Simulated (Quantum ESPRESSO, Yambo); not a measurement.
# Excitons of BP (honeycomb monolayer): kernels and approximations, part 3 of 4

Aim: the absorption spectrum of BP (honeycomb monolayer) with electron-hole interaction, and what each part of the kernel does.

Quantum ESPRESSO 7.5 and Yambo 5.3.0; PBE and many-body steps on it, plane waves. Known limits of the many-body steps: not at the basis limit; bindings not settled in the k mesh.

So far. Step 10 (Finite momentum (q 3)): The lowest state lies at 2.371 eV.

### Step 11. RPA with local fields (no direct term)

Level of this step: Bethe-Salpeter equation on PBE with a scissors shift, plane waves, norm-conserving pseudopotentials (Yambo).

Input file bse8.in:

```
optics
bss
bse
em1s
dipoles
rim_cut
rim_w
RandQpts= 3000000
RandGvec= 100 RL
CUTGeo= "slab z"
RandGvecW= 9 RL
Chimod= "HARTREE"
BSKmod= "HARTREE"
BSEmod= "resonant"
BSSmod= "h"
BSENGexx= 30 Ry
BSENGBlk= 6 Ry
% BSEQptR
 1 | 1 |
%
% BSEBands
 2 | 7 |
%
% BEnRange
 0 | 7 | eV
%
% BDmRange
 0.1 | 0.1 | eV
%
BEnSteps= 141
% BLongDir
 1 | 0 | 0 |
%
% BndsRnXs
 1 | 31 |
%
NGsBlkXs= 6 Ry
% LongDrXs
 1 | 1 | 0 |
%
% KfnQP_E
 1.036 | 1.0 | 1.0 |
%
BSHayTrs= -0.02
```

Run with:

```sh
$ OMP_NUM_THREADS=1 mpirun -n 4 yambo -F bse8.in -J bse8,bse2_W -C bse8 > bse8.log
```

The log of the run:

```text
 Yambo, version 5.3.0

 [02] CORE Variables Setup
 =========================

  [... cell, symmetries and grids as in the set-up ...]

  [02.05] Energies & Occupations
  ==============================

  [X] === General ===
  [X] Electronic Temperature                        :  0.000000  0.000000 [eV K]
  [X] Bosonic    Temperature                        :  0.000000  0.000000 [eV K]
  [X] Finite Temperature mode                       : no
  [X] El. density                                   :  0.63917E+23 [cm-3]
[...]
q_min[ 1 ]:  0.11111      0.97855E-12   0.0000     [rlu]
     0.111111  0.055556  0.000000 [iku]
    q_min[ 2 ]:  0.83707E-18  0.11111       0.0000     [rlu]
     0.83707E-18  0.11111       0.0000     [iku]
    G-vectors :   9

    [09.01.05.02] Main kernel loop
    ==============================

   [09.01.06] BSE solver(s) @q1
   ============================

   [09.01.07] Haydock Solver in the optics basis @q1 using the hermitian scheme
   ============================================================================

   Accuracy (requested)      : -0.020000 [o/o]
   Accuracy (reached)        :  0.006800 [o/o]
   Iterations                :  31

 [12] Game Over & Game summary
```

The job ended (4 MPI ranks of Arm Neoverse V1, shared host).

Numbers from this step:

- transitions in the window: 729
- direct gap of the transition levels: 1.935 eV

The Im polarisability of the sheet has structure finer than the step of the table below, so its rows give means over 0.2 eV, whole bins alone (the curve runs from 0 to 7 eV). Peaks (eV: height): BSE 1.95: 34.2, 3.40: 34.0, 4.15: 8.72; no electron-hole interaction 1.95: 34.6, 3.35: 34.3, 4.15: 8.28.

Sheet polarisability (bohr); field along x; broadening 0.1 eV; transition window only. Limits: finite bands, cutoff and mesh. Im polarisability of the sheet against photon energy; means over each step:

```
photon energy (eV)    BSE  no electron-hole interaction
               0.2  0.162                         0.169
               0.4  0.199                         0.208
               0.6  0.251                         0.263
               0.8  0.332                         0.348
               1.0  0.464                         0.489
               1.2  0.710                         0.754
               1.4   1.26                          1.35
               1.6   2.99                          3.28
               1.8   13.3                          15.0
               2.0   24.1                          23.9
               2.2   5.46                          5.26
               2.4   2.06                          2.07
               2.6   1.41                          1.47
               2.8   1.54                          1.67
               3.0   2.67                          3.08
               3.2   9.17                          11.8
               3.4   27.3                          27.3
               3.6   8.80                          7.19
               3.8   3.01                          2.78
               4.0   4.05                          4.08
               4.2   6.40                          5.93
               4.4   1.77                          1.62
               4.6  0.822                         0.791
               4.8  0.638                         0.637
               5.0  0.886                         0.942
               5.2   2.68                          2.77
               5.4   1.58                          1.36
               5.6  0.629                         0.606
               5.8  0.786                         0.744
               6.0  0.487                         0.470
               6.2  0.361                         0.402
               6.4  0.388                         0.475
               6.6  0.505                         0.650
               6.8  0.895                          1.21
```

### Step 12. Window without empty bands

Input file bse9.in:

```
optics
bss
bse
em1s
dipoles
rim_cut
rim_w
RandQpts= 3000000
RandGvec= 100 RL
CUTGeo= "slab z"
RandGvecW= 9 RL
Chimod= "HARTREE"
BSKmod= "SEX"
BSEmod= "resonant"
BSSmod= "d"
BSENGexx= 30 Ry
BSENGBlk= 6 Ry
% BSEQptR
 1 | 1 |
%
% BSEBands
 3 | 4 |
%
% BEnRange
 0 | 5 | eV
%
% BDmRange
 0.1 | 0.1 | eV
%
BEnSteps= 101
% BLongDir
 1 | 0 | 0 |
%
% BndsRnXs
 1 | 31 |
%
NGsBlkXs= 6 Ry
% LongDrXs
 1 | 1 | 0 |
%
% KfnQP_E
 1.036 | 1.0 | 1.0 |
%
WRbsWF
```

Run with:

```sh
$ OMP_NUM_THREADS=1 mpirun -n 4 yambo -F bse9.in -J bse9,bse2_W -C bse9 > bse9.log
```

The log of the run:

```text
 Yambo, version 5.3.0

 [02] CORE Variables Setup
 =========================

  [... cell, symmetries and grids as in the set-up ...]

  [02.05] Energies & Occupations
  ==============================

  [X] === General ===
  [X] Electronic Temperature                        :  0.000000  0.000000 [eV K]
  [X] Bosonic    Temperature                        :  0.000000  0.000000 [eV K]
  [X] Finite Temperature mode                       : no
  [X] El. density                                   :  0.63917E+23 [cm-3]
  [X] Fermi Level                                   : -2.490658 [eV]

  [X] === Gaps and Widths ===
  [X] Conduction Band Min                           :  0.898579 [eV]
  [X] Valence Band Max                              :  0.000000 [eV]
  [X] Filled Bands                                  :   4
  [X] Empty Bands                                   :    5   62
  [X] Direct Gap                                    :  0.898579 [eV]
  [X] Direct Gap localized at k                     :  12
  [X] Indirect Gap                                  :  0.898579 [eV]
  [X] Indirect Gap between kpts                     :  12  12
  [X] Last valence band width                       :  2.750290 [eV]
  [X] 1st conduction band width                     :  3.404666 [eV]

 [03] Transferred momenta grid and indexing
 ==========================================

 IBZ Q-points                                      :  12
 BZ  Q-points                                      :   81

 K/Q-points units:
 rlu = crystal or reduced units; cc = cartesian coordinates; iku = interal k-units

 Q [ 1]         [rlu]:  0.000000  0.000000  0.000000
 Q [ 2]         [rlu]: -0.83707E-18  0.11111       0.0000
 Q [ 3]         [rlu]: -0.16741E-17  0.22222       0.0000
[...]
[K+QP] Bosonic    Temperature                     :  0.000000  0.000000 [eV K]
  [K+QP] Finite Temperature mode                    : no
  [K+QP] El. density                                :  0.63917E+23 [cm-3]
  [K+QP] Fermi Level                                :  0.000000 [eV]

  [K+QP] === Gaps and Widths ===
  [K+QP] Conduction Band Min                        :  0.898579 [eV]
  [K+QP] Valence Band Max                           :  0.000000 [eV]
  [K+QP] Filled Bands                               :   4
  [K+QP] Empty Bands                                :    5   62
  [K+QP] Direct Gap                                 :  0.898579 [eV]
  [K+QP] Direct Gap localized at k                  :  12
  [K+QP] Indirect Gap                               :  0.898579 [eV]
  [K+QP] Indirect Gap between kpts                  :  12  12
  [K+QP] Last valence band width                    :  2.750290 [eV]
  [K+QP] 1st conduction band width                  :  3.404666 [eV]

  [coarse-grid] Minimum Bare Gap        [ev]:  0.898579
  [coarse-grid] Minimum Gap Correction  [ev]:  0.000000

  Eqp @ K [ 1]
  -13.68553  -4.13792  -1.66563  -1.66563   3.75799   4.65617   4.65617   5.07502
  Eqp @ K [ 2]
  -13.49844  -3.93468  -2.56911  -2.00883   3.95487   4.35965   5.30694   5.39769
  Eqp @ K [ 3]
  -12.94711  -4.45977  -3.33443  -2.68955   3.67991   4.72075   5.63881   6.03741
[...]
Eqp @ K [ 8]
  -11.45008  -7.27755  -4.16965  -1.67766   2.52085   3.95898   6.70464   7.89219
  Eqp @ K [ 9]
  -10.79024  -8.22622  -4.35648  -0.89916   1.45199   3.83117   7.94006   8.34653

 [07] Dipoles
 ============

  [07.01] Setup: observables and procedures
  =========================================

  [WARNING] [r,Vnl^pseudo] included in position and velocity dipoles.

  [WARNING] In case H contains other non local terms, these are neglected

 [08] Static Dielectric Matrix
 =============================

 [09] Bethe Salpeter Equation driver
 ===================================

 [WARNING] Coulomb cutoff at q=0. Default/Suggested Lkind= bar

[ERROR] STOP signal received while in[09.01.01] Transition pre-analysis @q1
[ERROR] The whole BSE has zero dimension !
```

The run stopped with an error.

The program's words: [ERROR] STOP signal received while in[09.01.01] Transition pre-analysis @q1 [ERROR] The whole BSE has zero dimension !

The fault put into this input: window without empty bands.

### Step 13. Empty states on the mesh, 12×12×1 mesh, 18 bands

This step: Quantum ESPRESSO 7.5; DFT, PBE, plane waves, norm-conserving pseudopotentials.

Input file pw.in:

```
&control
  calculation = 'nscf'
  prefix = 'x'
  outdir = 'o'
  pseudo_dir = 'pseudo'
/
&system
  ibrav = 0
  nat = 2
  ntyp = 2
  ecutwfc = 68.0
  nbnd = 18
  force_symmorphic = .true.
/
&electrons
  conv_thr = 1e-9
  electron_maxstep = 80
  diago_full_acc = .true.
  diago_thr_init = 5e-6
/
ATOMIC_SPECIES
  B 10.81 B.upf
  P 30.974 P.upf
CELL_PARAMETERS angstrom
  3.2129855102 -0.0000000000 0.0000000000
  -1.6064927551 2.7825270738 0.0000000000
  0.0000000000 0.0000000000 14.0000000000
ATOMIC_POSITIONS crystal
  B 0.3333333333 0.6666666667 0.5000000000
  P 0.6666666667 0.3333333333 0.5000000000
K_POINTS automatic
  12 12 1 0 0 0
```

Run with:

```sh
$ OMP_NUM_THREADS=1 mpirun -n 4 pw.x -nk 4 -in pw.in > pw.out
```

The log of the run:

```text
[banner, memory and clock lines left out]
Program PWSCF v.7.5 starts

     Atomic positions and unit cell read from directory:
     o/x.save/

     Message from routine setup:
     using ibrav=0 with symmetry is DISCOURAGED, use correct ibrav instead

     G-vector sticks info

     bravais-lattice index     =            0
     lattice parameter (alat)  =       6.0717  a.u.
     unit-cell volume          =     844.6423 (a.u.)^3
     number of atoms/cell      =            2
     number of atomic types    =            2
     number of electrons       =         8.00
[...]
k = 0.0000 0.0962 0.0000 (  7931 PWs)   bands (ev):

   -16.0708  -6.5141  -4.6920  -4.3600   1.3848   1.9744   2.5936   2.7150
     3.1795   3.7558   5.5007   5.8116   6.2612  10.2938  10.6453  10.8031
    11.3305  11.3634

          k = 0.0000 0.1925 0.0000 (  7968 PWs)   bands (ev):

   -15.7574  -6.1734  -5.9528  -4.8310   1.4594   1.8675   3.1026   3.6206
     3.7324   4.2421   4.9018   6.0960   6.6987  10.1863  10.2553  11.3164
    11.5069  12.3046

          k = 0.0000 0.2887 0.0000 (  8002 PWs)   bands (ev):

     [... further k-points ...]

     highest occupied, lowest unoccupied level (ev):    -2.4907   -1.5921

     XML data file, pseudopotentials, collected wavefunctions
```

It took 6 s on 4 MPI ranks; peak memory 0.29 GiB.

Numbers from this step:

| Property | Result |
| --- | --- |
| gap | 0.8986 eV |
| k of the valence top | 0.3333, 0.3333, 0 |
| k of the conduction bottom | 0.3333, 0.3333, 0 |
| least direct gap | 0.8986 eV |
| k points computed | 19 |
| lowest point of the top converged band, above the valence top | 12.38 eV |

On this mesh the gap is 0.899 eV.

### Step 14. Conversion and set-up

This step: Yambo 5.3.0; conversion and set-up on PBE, plane waves, norm-conserving pseudopotentials.

Run with:

```sh
$ (cd o/x.save; p2y > p2y.log; mv SAVE ../..); yambo > setup.log
```

The log of the run:

```text
 Yambo, version 5.3.0

 [02] CORE Variables Setup
 =========================

  [02.01] Unit cells
  ==================

  Cell kind             :  HCP
  Atoms in the cell     :  B  P
  number of B  atoms    :  1
  number of P  atoms    :  1

  List of atomic masses
  Mass of B     :  10.81000
  Mass of P     :  30.97400

  List of atomic coordinates    : [cc]
  B1       : -0.30358E-09   3.5055       13.228      order 1
  P1       :   3.03583   1.75274  13.22808  order 2

  Alat factors          :   6.07166   5.25821  26.45617 [a.u.]
  Direct lattice volume :  844.6423 [a.u.]
[...]
rlu = crystal or reduced units; cc = cartesian coordinates; iku = interal k-units

 Q [ 1]         [rlu]:  0.000000  0.000000  0.000000
 Q [ 2]         [rlu]: -0.62780E-18  0.83333E-01   0.0000
 Q [ 3]         [rlu]: -0.12556E-17  0.16667       0.0000
[...]
Q [ 8]         [rlu]:  0.083333  0.083333  0.000000
 Q [ 9]         [rlu]:  0.083333  0.166667  0.000000
 Q [10]         [rlu]:  0.083333  0.250000  0.000000
     [... 7 further rows ...]
 Q [18]         [rlu]:  0.250000  0.333333  0.000000
 Q [19]         [rlu]:  0.333333  0.333333  0.000000

  [03.01] X indexes
  =================

   [03.01.01] Sigma indexes
   ========================

 [06] Game Over & Game summary
```

### Step 15. k mesh (12×12×1)

This step: Bethe-Salpeter equation on PBE with a scissors shift, plane waves, norm-conserving pseudopotentials.

Input file bse10.in:

```
optics
bss
bse
em1s
dipoles
rim_cut
rim_w
RandQpts= 3000000
RandGvec= 100 RL
CUTGeo= "slab z"
RandGvecW= 9 RL
Chimod= "HARTREE"
BSKmod= "SEX"
BSEmod= "resonant"
BSSmod= "d"
BSENGexx= 30 Ry
BSENGBlk= 4 Ry
% BSEQptR
 1 | 1 |
%
% BSEBands
 3 | 7 |
%
% BEnRange
 0 | 6 | eV
%
% BDmRange
 0.1 | 0.1 | eV
%
BEnSteps= 121
% BLongDir
 1 | 0 | 0 |
%
% BndsRnXs
 1 | 18 |
%
NGsBlkXs= 4 Ry
% LongDrXs
 1 | 1 | 0 |
%
% KfnQP_E
 1.036 | 1.0 | 1.0 |
%
WRbsWF
```

Run with:

```sh
$ OMP_NUM_THREADS=1 mpirun -n 4 yambo -F bse10.in -J bse10 -C bse10 > bse10.log
```

The log of the run:

```text
 Yambo, version 5.3.0

 [02] CORE Variables Setup
 =========================

  [... cell, symmetries and grids as in the set-up ...]

  [02.05] Energies & Occupations
  ==============================

  [X] === General ===
  [X] Electronic Temperature                        :  0.000000  0.000000 [eV K]
  [X] Bosonic    Temperature                        :  0.000000  0.000000 [eV K]
  [X] Finite Temperature mode                       : no
  [X] El. density                                   :  0.63917E+23 [cm-3]
[...]
< -Wc [G = 5,G`=0] > 0.336426E-4  0.00000 * < -Wc [G = 6,G`=0] >-0.189705E-4  0.00000
     < -Wc [G = 7,G`=0] >-0.189705E-4  0.00000 * < -Wc [G = 8,G`=0] >-0.100677E-5  0.00000
     < -Wc [G = 9,G`=0] >-0.100677E-5  0.00000

    [09.01.05.04] Screened interaction header I/O
    =============================================

    [09.01.05.05] Main kernel loop
    ==============================

    [09.01.05.06] Wave-Function Phases
    ==================================

    [BSE] WF phases found       :  87.36842 [o/o]

   [09.01.06] BSE solver(s) @q1
   ============================

   [09.01.07] Diago Solver @q1
   ===========================

 [12] Game Over & Game summary
```

This step gave:

| Property | Result |
| --- | --- |
| transitions in the window | 864 |
| direct gap of the transition levels | 1.935 eV |
| lowest state | 1.213 eV |
| first strong exciton (over a fiftieth of the strongest listed) | 1.213 eV |
| binding of the lowest state below the direct gap | 0.7211 eV |

The lowest state lies at 1.213 eV, 0.721 eV under the direct gap.

The window of bands is narrower than in the first exciton run, so this row is not like for like with it.

### Step 16. Empty states on the mesh, 12×12×1 mesh, 18 bands

This step: Quantum ESPRESSO 7.5; DFT, PBE, plane waves, norm-conserving pseudopotentials.

pw.in is that of step 13.

Run with:

```sh
$ OMP_NUM_THREADS=1 mpirun -n 4 pw.x -nk 4 -in pw.in > pw.out
```

The log of the run:

```text
[banner, memory and clock lines left out]
Program PWSCF v.7.5 starts

     Atomic positions and unit cell read from directory:
     o/x.save/

     Message from routine setup:
     using ibrav=0 with symmetry is DISCOURAGED, use correct ibrav instead

     G-vector sticks info

     bravais-lattice index     =            0
     lattice parameter (alat)  =       6.0717  a.u.
     unit-cell volume          =     844.6423 (a.u.)^3
     number of atoms/cell      =            2
     number of atomic types    =            2
     number of electrons       =         8.00
[...]
k = 0.0000 0.0962 0.0000 (  7931 PWs)   bands (ev):

   -16.0708  -6.5141  -4.6920  -4.3600   1.3848   1.9744   2.5936   2.7150
     3.1795   3.7558   5.5007   5.8116   6.2612  10.2938  10.6453  10.8031
    11.3305  11.3634

          k = 0.0000 0.1925 0.0000 (  7968 PWs)   bands (ev):

   -15.7574  -6.1734  -5.9528  -4.8310   1.4594   1.8675   3.1026   3.6206
     3.7324   4.2421   4.9018   6.0960   6.6987  10.1863  10.2553  11.3164
    11.5069  12.3046

          k = 0.0000 0.2887 0.0000 (  8002 PWs)   bands (ev):

     [... further k-points ...]

     highest occupied, lowest unoccupied level (ev):    -2.4907   -1.5921

     XML data file, pseudopotentials, collected wavefunctions
```

Elapsed: 5.9 s, on 4 MPI ranks; peak memory 0.29 GiB.

This step gave:

* gap: 0.8986 eV
* k of the valence top: 0.3333, 0.3333, 0
* k of the conduction bottom: 0.3333, 0.3333, 0
* least direct gap: 0.8986 eV
* k points computed: 19
* lowest point of the top converged band, above the valence top: 12.38 eV

On this mesh the gap is 0.899 eV.

### Step 17. Conversion and set-up

This step: Yambo 5.3.0; conversion and set-up on PBE, plane waves, norm-conserving pseudopotentials.

Run with:

```sh
$ (cd o/x.save; p2y > p2y.log; mv SAVE ../..); yambo > setup.log
```

The log of the run:

```text
 Yambo, version 5.3.0

 [02] CORE Variables Setup
 =========================

  [02.01] Unit cells
  ==================

  Cell kind             :  HCP
  Atoms in the cell     :  B  P
  number of B  atoms    :  1
  number of P  atoms    :  1

  List of atomic masses
  Mass of B     :  10.81000
  Mass of P     :  30.97400

  List of atomic coordinates    : [cc]
  B1       : -0.30358E-09   3.5055       13.228      order 1
  P1       :   3.03583   1.75274  13.22808  order 2

  Alat factors          :   6.07166   5.25821  26.45617 [a.u.]
  Direct lattice volume :  844.6423 [a.u.]
[...]
rlu = crystal or reduced units; cc = cartesian coordinates; iku = interal k-units

 Q [ 1]         [rlu]:  0.000000  0.000000  0.000000
 Q [ 2]         [rlu]: -0.62780E-18  0.83333E-01   0.0000
 Q [ 3]         [rlu]: -0.12556E-17  0.16667       0.0000
[...]
Q [ 8]         [rlu]:  0.083333  0.083333  0.000000
 Q [ 9]         [rlu]:  0.083333  0.166667  0.000000
 Q [10]         [rlu]:  0.083333  0.250000  0.000000
     [... 7 further rows ...]
 Q [18]         [rlu]:  0.250000  0.333333  0.000000
 Q [19]         [rlu]:  0.333333  0.333333  0.000000

  [03.01] X indexes
  =================

   [03.01.01] Sigma indexes
   ========================

 [06] Game Over & Game summary
```

(Continued in part 4 of 4.)

[Paths, hosts, dates, memory and timing lines, banners, echoed tables and standing remarks are left out of the program output.]

[Logs are printed without paths, hosts, clocks, repeated set-up lines and the standing remarks that a program may print on its own settings, such as how far it seeks lower states.]

[Runs of the session that timed out or met a known fault of the program may be left out.]

[Hosts, paths, dates, database ids (printed as entryN), source tags and the programs' standing remarks are cut or masked in the printed files.]
